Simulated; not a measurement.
**Σ3 (111) boundary in bcc W with Co (substitutional): structure and resistance**

Wanted: what the Σ3 (111) boundary in bcc W with Co (substitutional) costs an interconnect.

Calculated with an electronic-structure code; plane-wave DFT, PBE, PAW files, collinear spin; relaxation of a bicrystal slab with its lowest layers held; PAW set soft_1, in the first sound run; inputs show where later runs differ.

## 1. Starting point

The cell holds 21 atoms: 20 W and 1 Co. Cell: a = 4.476 Å, b = 4.476 Å, c = 30.186 Å, α = 90.0°, β = 90.0°, γ = 120.0°. It derives from W. built on the (1 1 1) plane; 2 overlapping atoms removed and the grains opened by 0 Å. Vacuum lies along c.

## 2. Relaxing the bicrystal

The boundary is built by mirroring the lower grain in the boundary plane and removing any atoms that overlap; then the Co is put in at the boundary. A thin bicrystal slab is relaxed first, with the lowest layers held and the upper grain free to shift and open.

Contents of input.yaml:

```yaml
crystal:
  lattice:
    - [4.4757030822, 0.0, 0.0]
    - [-2.2378515411, 3.876072569, 0.0]
    - [0.0, 0.0, 30.185580386]
  atoms:
    - { symbol: W, position: [0.0, 1.0e-10, 0.1656420031] }
    - { symbol: W, position: [0.3333333334, 0.6666666667, 0.195908079] }
    - { symbol: W, position: [0.6666666667, 0.3333333334, 0.2261741548] }
    - { symbol: W, position: [0.0, 1.0e-10, 0.2564402307] }
    - { symbol: W, position: [0.3333333334, 0.6666666667, 0.2867063066] }
    - { symbol: W, position: [0.6666666667, 0.3333333334, 0.3169723824] }
    - { symbol: W, position: [0.0, 0.0, 0.3472384583] }
    - { symbol: W, position: [0.3333333333, 0.6666666667, 0.3775045342] }
    - { symbol: W, position: [0.6666666667, 0.3333333333, 0.40777061] }
    - { symbol: Co, position: [0.0, 0.0, 0.4380366859], spin: 2.0 }
    - { symbol: W, position: [0.3333333333, 0.6666666667, 0.4985688376] }
    - { symbol: W, position: [0.0, 0.0, 0.5288349135] }
    - { symbol: W, position: [0.6666666667, 0.3333333334, 0.5591009894] }
    - { symbol: W, position: [0.3333333334, 0.6666666667, 0.5893670652] }
    - { symbol: W, position: [0.0, 1.0e-10, 0.6196331411] }
    - { symbol: W, position: [0.6666666667, 0.3333333334, 0.6498992169] }
    - { symbol: W, position: [0.3333333334, 0.6666666667, 0.6801652928] }
    - { symbol: W, position: [0.0, 1.0e-10, 0.7104313687] }
    - { symbol: W, position: [0.6666666667, 0.3333333334, 0.7406974445] }
    - { symbol: W, position: [0.3333333334, 0.6666666668, 0.7709635204] }
    - { symbol: W, position: [1.0e-10, 1.0e-10, 0.8012295963] }
magnetization:
  spin_polarized: true
kpoints:
  mp_grid: { grid: [6, 6, 1] }
hamiltonian:
  xc: pbe
  pseudopotentials: { kind: paw, paw: { folder: soft_1 } }
scf:
  occupations: { method: fermi_dirac, width: 0.1 }
relax:
  f_tol: 0.03
  max_steps: 80
  constraints: [{ sites: [0, 1, 2, 3] }]
```

Command:

```sh
dft run input.yaml --threads 4 --pin off --max-ram 15360MiB --backend cpu --events-out ev --progress --plain --runs-dir out
```

Numbers of over 12 decimals in the logs are rounded to 6 here.

What it wrote:

```text
Engine: dft, aarch64-unknown-linux-gnu
Pseudopotentials: kind: paw
Pseudopotential: W, paw, valence charge 14, recommended cutoff 420 eV (normal), soft_1/W.paw
Pseudopotential: Co, paw, valence charge 17, recommended cutoff 420 eV (normal), soft_1/Co.paw
Functional definition: PBE
  parameter kappa = 0.804
  parameter beta = 0.066725
  exchange = pbe_x(kappa = kappa, mu = beta*pi^2/3)
  correlation = pbe_c(beta = beta)
Crystal: 21 atoms, lattice volume = 523.664 Å³
Basis set: ecut = 420 eV, 10271 PW (Γ), exchange–correlation on 60×60×432 points (8 copies of the dense FFT grid, shifted against one another)
Bands: 180, of which v1, the nominal top of the filled ones, is band 149 counted from 1 (148 counted from 0)
Symmetry: 6 space group operations
Space group: P3m1 (ITA 156), of the structure as read, at distance tolerance 8.1e-5 Å
Magnetic group: BNS 156.49 (UNI 1279), of the structure as read, at distance tolerance 8.1e-5 Å
k-points: 7 of 36 (time reversal used)
Non-local potential: W, projectors of the file, l = 0: 3, l = 1: 2, l = 2: 2, l = 3: 1
Non-local potential: Co, projectors of the file, l = 0: 3, l = 1: 2, l = 2: 3, l = 3: 1
PAW form: soft (Blöchl's): semilocal exchange-correlation on the pseudo side does not see the compensation charge
PAW one-centre angular grid: W, 590 points (default); XC on 64 Gauss nodes
PAW one-centre angular grid: Co, 590 points (default); XC on 64 Gauss nodes
Initial density: superposition of atomic densities (neutral atoms: chi_scale 0, normalization atom)
Starting moments: Σ|m| = 2 μB on 1 of 21 sites
Initial wavefunctions: pseudopotential atomic-orbital guess
Functional: x = pbe(κ = 0.804, μ = 0.219515), c = pbe(β = 0.066725)
SCF iter   1: F=—  HF=-212840.660725 eV  |F-HF|=—  |Δ(HF+E_count)|=         —  Δρ=2.85e-2 (↑2.84e-2 ↓2.85e-2)  dr2=1.15e2  dr2_m=3.85e-2  M=1.741 μB ∫|m|=2.332 μB  β_m=0.30  ethr=3.10e-3  ⟨swp⟩=7.9  Hψ=10435  notcnv=0
Mixer restart at iter 1: flushing history
preconditioner: auto → LDOS  [metal: Δε(μ)=0.005 eV  Ē_g=4.937 eV  σ=0.100 eV  W_gap=0.01  n_scr=136 (ndim 8)  ℏωp=18.4 eV  f_vac=0.273  D(μ)=15.66/eV (n_scr^D=124)]
spin=Collinear: LDOS preconditioning applied to the charge; magnetization (m = ρ↑ − ρ↓) channel mixes plain (no charge-response kernel on spin).
SCF iter   2: F=—  HF=-212834.237272 eV  |F-HF|=—  |Δ(HF+E_count)|=    6.42e0  Δρ=1.76e-2 (↑1.74e-2 ↓1.76e-2)  dr2=3.79e1  dr2_m=2.29e-2  M=1.702 μB ∫|m|=2.359 μB  β_m=0.49  ethr=3.10e-3  ⟨swp⟩=3.3  Hψ=4362  notcnv=0
SCF iter   3: F=—  HF=-212832.013609 eV  |F-HF|=—  |Δ(HF+E_count)|=    2.22e0  Δρ=5.72e-3 (↑5.53e-3 ↓5.72e-3)  dr2=5.34e0  dr2_m=1.93e-2  M=1.626 μB ∫|m|=2.298 μB  β_m=0.56  ethr=3.10e-3  ⟨swp⟩=4.4  Hψ=5760  notcnv=0
SCF iter   4: F=—  HF=-212831.992744 eV  |F-HF|=—  |Δ(HF+E_count)|=   2.09e-2  Δρ=3.38e-3 (↑3.05e-3 ↓3.38e-3)  dr2=3.89e-1  dr2_m=2.04e-2  M=1.586 μB ∫|m|=2.261 μB  β_m=0.75  ethr=1.80e-3  ⟨swp⟩=2.4  Hψ=3321  notcnv=0
SCF iter   5: F=—  HF=-212832.020326 eV  |F-HF|=—  |Δ(HF+E_count)|=   2.76e-2  Δρ=2.32e-3 (↑1.52e-3 ↓2.32e-3)  dr2=6.44e-2  dr2_m=1.31e-2  M=1.527 μB ∫|m|=2.191 μB  β_m=0.83  ethr=1.31e-4  ⟨swp⟩=1.9  Hψ=3151  notcnv=0
SCF iter   6: F=—  HF=-212832.037381 eV  |F-HF|=—  |Δ(HF+E_count)|=         —  Δρ=2.42e-3 (↑2.42e-3 ↓2.39e-3)  dr2=9.85e-2  dr2_m=2.46e-2  M=1.444 μB ∫|m|=2.060 μB  β_m=0.83  ethr=2.17e-5  ⟨swp⟩=2.4  Hψ=3855  notcnv=0  defer=1
SCF iter   7: F=—  HF=-212832.035230 eV  |F-HF|=—  |Δ(HF+E_count)|=   2.15e-3  Δρ=8.40e-4 (↑8.40e-4 ↓7.48e-4)  dr2=8.86e-2  dr2_m=4.80e-4  M=1.432 μB ∫|m|=2.015 μB  β_m=0.81  ethr=2.17e-5  ⟨swp⟩=1.8  Hψ=3078  notcnv=0  defer=1
SCF iter   8: F=—  HF=-212832.032391 eV  |F-HF|=—  |Δ(HF+E_count)|=   2.84e-3  Δρ=1.80e-4 (↑1.80e-4 ↓1.40e-4)  dr2=3.68e-3  dr2_m=4.10e-5  M=1.432 μB ∫|m|=2.005 μB  β_m=0.82  ethr=2.17e-5  ⟨swp⟩=1.7  Hψ=2727  notcnv=0
SCF iter   9: F=—  HF=-212832.032319 eV  |F-HF|=—  |Δ(HF+E_count)|=   7.21e-5  Δρ=1.03e-4 (↑6.03e-5 ↓1.03e-4)  dr2=1.54e-4  dr2_m=1.61e-5  M=1.432 μB ∫|m|=2.000 μB  β_m=0.71  ethr=1.24e-6  ⟨swp⟩=2.0  Hψ=3527  notcnv=0
SCF iter  10: F=—  HF=-212832.032306 eV  |F-HF|=—  |Δ(HF+E_count)|=   1.30e-5  Δρ=3.73e-5 (↑3.73e-5 ↓2.15e-5)  dr2=3.21e-5  dr2_m=2.39e-6  M=1.432 μB ∫|m|=1.998 μB  β_m=0.72  ethr=5.18e-8  ⟨swp⟩=2.6  Hψ=4321  notcnv=0
SCF iter  11: F=—  HF=-212832.032307 eV  |F-HF|=—  |Δ(HF+E_count)|=   1.57e-6  Δρ=1.23e-5 (↑1.23e-5 ↓1.17e-5)  dr2=2.43e-6  dr2_m=1.58e-7  M=1.432 μB ∫|m|=1.997 μB  β_m=0.67  ethr=1.08e-8  ⟨swp⟩=2.4  Hψ=4143  notcnv=0
SCF iter  12: F=-212832.032302 eV  HF=-212832.032308 eV  |F-HF|=6.21e-6  |Δ(HF+E_count)|=   3.51e-7  Δρ=2.46e-5 (↑8.02e-6 ↓2.46e-5)  dr2=6.86e-6  dr2_m=4.26e-7  M=1.433 μB ∫|m|=1.997 μB  ethr=8.20e-10  ⟨swp⟩=2.1  Hψ=8041  notcnv=0
SCF 1 converged in 12 iterations: F = -212832.032302 eV  dr2 = 6.86e-6
  greatest PAW one-centre occupation: 1.001 electrons in one spin orbital (limit 2), on the Co atom at site 9 (counted from 0), in its partial waves of l = 1
relax step   1: F+E_penalty+E_count = -212832.03230157 eV  Δ(F+E_penalty+E_count) = +0.000e0 eV  max|allowed force component| = 2.328e0 eV/Å  Δτ_max = 0.0000 Å  (12 SCF iters, dr2 threshold 2.25e-5 eV, accepted)
Initial density: handed on by an earlier stage of this run
Starting moments: Σ|m| = 2 μB on 1 of 21 sites; this step starts from the density that it was given
Initial wavefunctions: those handed on with the density
iter 1 solved again at ethr=1.38e-3 eV; its pass at ethr=3.10e-3 eV (dr2=4.10e0 eV) is discarded
SCF iter   1: F=—  HF=-212833.263348 eV  |F-HF|=—  |Δ(HF+E_count)|=         —  Δρ=7.32e-3 (↑7.32e-3 ↓6.93e-3)  dr2=4.20e0  dr2_m=2.90e-2  M=1.357 μB ∫|m|=1.845 μB  β_m=0.30  ethr=1.38e-3  ⟨swp⟩=1.1  Hψ=8808  notcnv=0
preconditioner: auto → LDOS  [metal: Δε(μ)=0.035 eV  Ē_g=4.554 eV  σ=0.100 eV  W_gap=0.09  n_scr=136 (ndim 8)  ℏωp=18.4 eV  f_vac=0.282  D(μ)=15.11/eV (n_scr^D=110)]
spin=Collinear: LDOS preconditioning applied to the charge; magnetization (m = ρ↑ − ρ↓) channel mixes plain (no charge-response kernel on spin).
SCF iter   2: F=—  HF=-212833.093625 eV  |F-HF|=—  |Δ(HF+E_count)|=   1.70e-1  Δρ=4.61e-3 (↑4.60e-3 ↓4.61e-3)  dr2=1.52e0  dr2_m=1.64e-2  M=1.355 μB ∫|m|=1.838 μB  β_m=0.49  ethr=1.38e-3  ⟨swp⟩=1.3  Hψ=2526  notcnv=0
SCF iter   3: F=—  HF=-212833.032759 eV  |F-HF|=—  |Δ(HF+E_count)|=   6.09e-2  Δρ=1.34e-3 (↑1.34e-3 ↓1.05e-3)  dr2=4.18e-2  dr2_m=2.37e-3  M=1.356 μB ∫|m|=1.823 μB  β_m=0.51  ethr=5.11e-4  ⟨swp⟩=2.9  Hψ=3701  notcnv=0
[...]
SCF 3 converged in 8 iterations: F = -212833.770135 eV  dr2 = 7.98e-5
relax step   3: F+E_penalty+E_count = -212833.77013505 eV  Δ(F+E_penalty+E_count) = -7.396e-1 eV  max|allowed force component| = 9.157e-1 eV/Å  Δτ_max = 0.1950 Å  (8 SCF iters, dr2 threshold 8.79e-5 eV, accepted)
[... from here on, the SCF cycles and remarks between the steps are left out ...]
relax step   4: F+E_penalty+E_count = -212834.31755675 eV  Δ(F+E_penalty+E_count) = -5.474e-1 eV  max|allowed force component| = 7.652e-1 eV/Å  Δτ_max = 0.1935 Å  (11 SCF iters, dr2 threshold 1.00e-4 eV, accepted)
relax step   5: F+E_penalty+E_count = -212834.74696794 eV  Δ(F+E_penalty+E_count) = -4.294e-1 eV  max|allowed force component| = 4.276e-1 eV/Å  Δτ_max = 0.1950 Å  (9 SCF iters, dr2 threshold 1.00e-4 eV, accepted)
relax step   6: F+E_penalty+E_count = -212835.01184543 eV  Δ(F+E_penalty+E_count) = -2.649e-1 eV  max|allowed force component| = 3.453e-1 eV/Å  Δτ_max = 0.2000 Å  (9 SCF iters, dr2 threshold 5.71e-5 eV, accepted)
relax step   7: F+E_penalty+E_count = -212835.17002627 eV  Δ(F+E_penalty+E_count) = -1.582e-1 eV  max|allowed force component| = 3.314e-1 eV/Å  Δτ_max = 0.1937 Å  (8 SCF iters, dr2 threshold 3.72e-5 eV, accepted)
relax step   8: F+E_penalty+E_count = -212835.21276402 eV  Δ(F+E_penalty+E_count) = -4.274e-2 eV  max|allowed force component| = 1.293e-1 eV/Å  Δτ_max = 0.2000 Å  (8 SCF iters, dr2 threshold 7.16e-5 eV, accepted)
relax step   9: F+E_penalty+E_count = -212835.21670138 eV  Δ(F+E_penalty+E_count) = -3.937e-3 eV  max|allowed force component| = 8.125e-2 eV/Å  Δτ_max = 0.0487 Å  (8 SCF iters, dr2 threshold 2.54e-6 eV, accepted)
relax step  10: F+E_penalty+E_count = -212835.21771321 eV  Δ(F+E_penalty+E_count) = -1.012e-3 eV  max|allowed force component| = 2.516e-2 eV/Å  Δτ_max = 0.0064 Å  (6 SCF iters, dr2 threshold 1.00e-6 eV, accepted)
iter 1 solved again at ethr=2.26e-11 eV; its pass at ethr=3.10e-3 eV (dr2=6.72e-8 eV) is discarded
SCF iter   1: F=—  HF=-212835.217713 eV  |F-HF|=—  |Δ(HF+E_count)|=         —  Δρ=1.45e-6 (↑1.31e-6 ↓1.45e-6)  dr2=6.72e-8  dr2_m=5.56e-10  M=0.000 μB ∫|m|=0.000 μB  β_m=0.65  ethr=2.26e-11  ⟨swp⟩=1.4  Hψ=5953  notcnv=0  defer=4
preconditioner: auto → LDOS  [metal: Δε(μ)=0.011 eV  Ē_g=4.716 eV  σ=0.100 eV  W_gap=0.03  n_scr=98 (ndim 8)  ℏωp=18.4 eV  f_vac=0.310  D(μ)=12.82/eV (n_scr^D=98)]
spin=Collinear: LDOS preconditioning applied to the charge; magnetization (m = ρ↑ − ρ↓) channel mixes plain (no charge-response kernel on spin).
SCF iter   2: F=-212835.217713 eV  HF=-212835.217713 eV  |F-HF|=1.08e-9  |Δ(HF+E_count)|=   3.67e-9  Δρ=7.50e-7 (↑7.50e-7 ↓6.99e-7)  dr2=2.44e-8  dr2_m=1.04e-10  M=0.000 μB ∫|m|=0.000 μB  ethr=2.26e-11  ⟨swp⟩=2.5  Hψ=7673  notcnv=0
the starting moments were not kept: the SCF closed with an absolute magnetisation of 3.5e-5 μB, where they sum to 2 μB in size (1 site). That is at most 0.1 of that sum. Measured as dr2_m measures the in/out step, that magnetisation stands 1.6e-10 eV from none, at or under the dr2_threshold of 1.0e-7 eV: it is no larger than a step whose dr2_m would equal this threshold.
SCF 11 converged in 2 iterations: F = -212835.217713 eV  dr2 = 2.44e-8
relax step  11: F+E_penalty+E_count = -212835.21771335 eV  Δ(F+E_penalty+E_count) = -1.343e-7 eV  max|allowed force component| = 2.512e-2 eV/Å  Δτ_max = 0.0000 Å  (2 SCF iters, accepted)
SCF converged after 2 iterations
Magnetization: 0.0000 μB (148.5000 up, 148.5000 down)
Absolute magnetization: 0.0000 μB (∫|ρ↑−ρ↓|, with the PAW one-centre terms)
Spin contamination: 0.0000 ħ² per cell (⟨S²⟩ above its minimum at these occupations)
Per-site moments (μB) at R_I (Å): [(4.4928942906148435e-6, 1.130579), (-1.458232240064327e-6, 1.130579), (8.963234277371826e-7, 1.130579), (-1.0166389728398142e-6, 1.118847), (3.148713588706998e-7, 1.131124), (-5.861216066539193e-7, 1.120994), (3.0625612532078304e-7, 0.962030), (8.809953797042218e-7, 1.102294), (6.85764309105182e-7, 1.065991), (-7.559681315717346e-6, 0.959154), (-7.379068998483337e-7, 1.102294), (-7. [...]
Free energy (F): -212835.217713 eV
Harris-Foulkes:  -212835.217713 eV  (|F-HF|=1.08e-9)
Internal energy: -212834.789894 eV  (E = F + TS)
E sigma→0 (E₀):  -212835.003804 eV
Entropy (-TS):   -0.427819 eV (-20.372 meV/atom)
Fermi energy:    12.407147 eV
--- Per-component energies (eV) ---
  E_band       = -4771.780787
  E_kinetic    = 8699.771515
  E_local      = -324534.141763  (includes V_loc(G=0)·N_el)
  E_nonlocal   = -69.950530
  E_hartree    = 159830.031180
  E_xc         = -5430.578240
  E_vxc        = -4724.698215  (∫ρ·V_xc dr)
  E_paw        = -173127.056743  (= ΣΔE_a)
  E_vpaw       = -3802.875852  (= ΣTr[D̂ρ^β])
  E_aug_tail   = 0.002946  (compensation charges beyond the density's cutoff)
  E_ewald      = 121797.131741
  E_smearing   = -0.427819  (= −TS)
  E_closure    = 0.000000  (closes the sum)
  Σ components = -212835.217713   (vs F -212835.217713, Δ=0.00e0)
--- Forces (eV/Å), atoms counted from 1 ---
  atom   1  W      0.00000000     0.00000000     2.39341170
  atom   2  W      0.00000000    -0.00000000    -0.04007563
  atom   3  W     -0.00000000    -0.00000000    -1.30709321
  atom   4  W     -0.00000000    -0.00000000    -1.04697081
  atom   5  W      0.00000000    -0.00000000    -0.00282597
  atom   6  W      0.00000000     0.00000000    -0.00258973
  atom   7  W      0.00000000     0.00000000     0.00342736
  atom   8  W     -0.00000000    -0.00000000     0.00205865
  atom   9  W      0.00000000     0.00000000     0.00283644
  atom  10  Co    -0.00000000    -0.00000000    -0.00242977
  atom  11  W     -0.00000000    -0.00000000    -0.00431305
  atom  12  W      0.00000000     0.00000000    -0.00315745
  atom  13  W      0.00000000     0.00000000     0.00420309
  atom  14  W      0.00000000     0.00000000     0.00555120
  atom  15  W     -0.00000000    -0.00000000    -0.00090984
  atom  16  W      0.00000000    -0.00000000    -0.00140705
  atom  17  W      0.00000000    -0.00000000     0.00132249
  atom  18  W      0.00000000     0.00000000     0.00852772
  atom  19  W     -0.00000000    -0.00000000     0.01090362
  atom  20  W      0.00000000    -0.00000000    -0.02511635
  atom  21  W      0.00000000     0.00000000     0.00469311
  max |Σ_I F_I| component: 4.65e-5 eV/Å
--- Relaxed structure (11 steps of the walk, 11 accepted, 0 SCFs on fresh bases) ---
  F+E_penalty+E_count = -212835.21771335 eV   max|allowed force component| = 2.512e-2 eV/Å
  atoms:
    - { symbol: W, position: [8.569479121237499e-19, -3.622432035228994e-18, 0.165642] }
    - { symbol: W, position: [0.333333, 0.666667, 0.195908] }
    - { symbol: W, position: [0.666667, 0.333333, 0.226174] }
    - { symbol: W, position: [8.569479121237499e-19, -3.622432035228994e-18, 0.256440] }
    - { symbol: W, position: [0.333333, 0.666667, 0.286837] }
    - { symbol: W, position: [0.666667, 0.333333, 0.318424] }
    - { symbol: W, position: [-6.3607429339287255e-18, 0, 0.346296] }
    - { symbol: W, position: [0.333333, 0.666667, 0.379693] }
    - { symbol: W, position: [0.666667, 0.333333, 0.422568] }
    - { symbol: Co, position: [-2.1442944556003216e-17, 0, 0.423558] }
    - { symbol: W, position: [0.333333, 0.666667, 0.468220] }
    - { symbol: W, position: [-3.678247129640958e-17, 0, 0.500589] }
    - { symbol: W, position: [0.666667, 0.333333, 0.528969] }
    - { symbol: W, position: [0.333333, 0.666667, 0.559196] }
    - { symbol: W, position: [-3.1472336500078325e-17, -3.622432035228995e-18, 0.590617] }
    - { symbol: W, position: [0.666667, 0.333333, 0.621173] }
    - { symbol: W, position: [0.333333, 0.666667, 0.652580] }
    - { symbol: W, position: [-3.0980381975065156e-17, -3.622432035228993e-18, 0.681857] }
    - { symbol: W, position: [0.666667, 0.333333, 0.717603] }
    - { symbol: W, position: [0.333333, 0.666667, 0.741199] }
    - { symbol: W, position: [-4.4622907003113974e-17, 2.0583460386909646e-18, 0.765362] }
```

Elapsed: 11 min, on 4 threads of Arm Neoverse V1, shared host; peak memory 2.3 GiB; 43 min of CPU time.

Step by step:

```csv
step,energy less that of the first step (eV),largest force component (eV/Å)
1,0.0000,2.3277
2,-0.9983,1.1857
3,-1.7378,0.9157
4,-2.2853,0.7652
5,-2.7147,0.4276
6,-2.9795,0.3453
7,-3.1377,0.3314
8,-3.1805,0.1293
9,-3.1844,0.0813
10,-3.1854,0.0252
11,-3.1854,0.0251
```

Forces are held to the 6 operations that the run works with; a distortion that breaks them can't arise in this run.

The atoms that moved most (Å):

```csv
atom,dx,dy,dz,length
W21,0.000,0.000,-1.083,1.083
W11,0.000,0.000,-0.916,0.916
W14,0.000,0.000,-0.911,0.911
W13,0.000,0.000,-0.910,0.910
W20,0.000,0.000,-0.898,0.898
W15,0.000,0.000,-0.876,0.876
W16,0.000,0.000,-0.867,0.867
W18,0.000,0.000,-0.863,0.863
```

Numbers from this step:

```
free energy             : -212835.2177 eV
energy at zero smearing : -212835.0038 eV
Fermi energy            : 12.41 eV
```

The largest force component on a free atom ends at 0.025 eV/Å, under the tolerance of 0.03, after 11 steps.

(Continued in part 2 of 2.)

[Logs are printed without paths, hosts, clocks, repeated set-up lines and the standing remarks that a program may print on its own settings, such as how far it seeks lower states.]

[Hosts, paths, dates, database ids (printed as entryN), source tags and the programs' standing remarks are cut or masked in the printed files.]
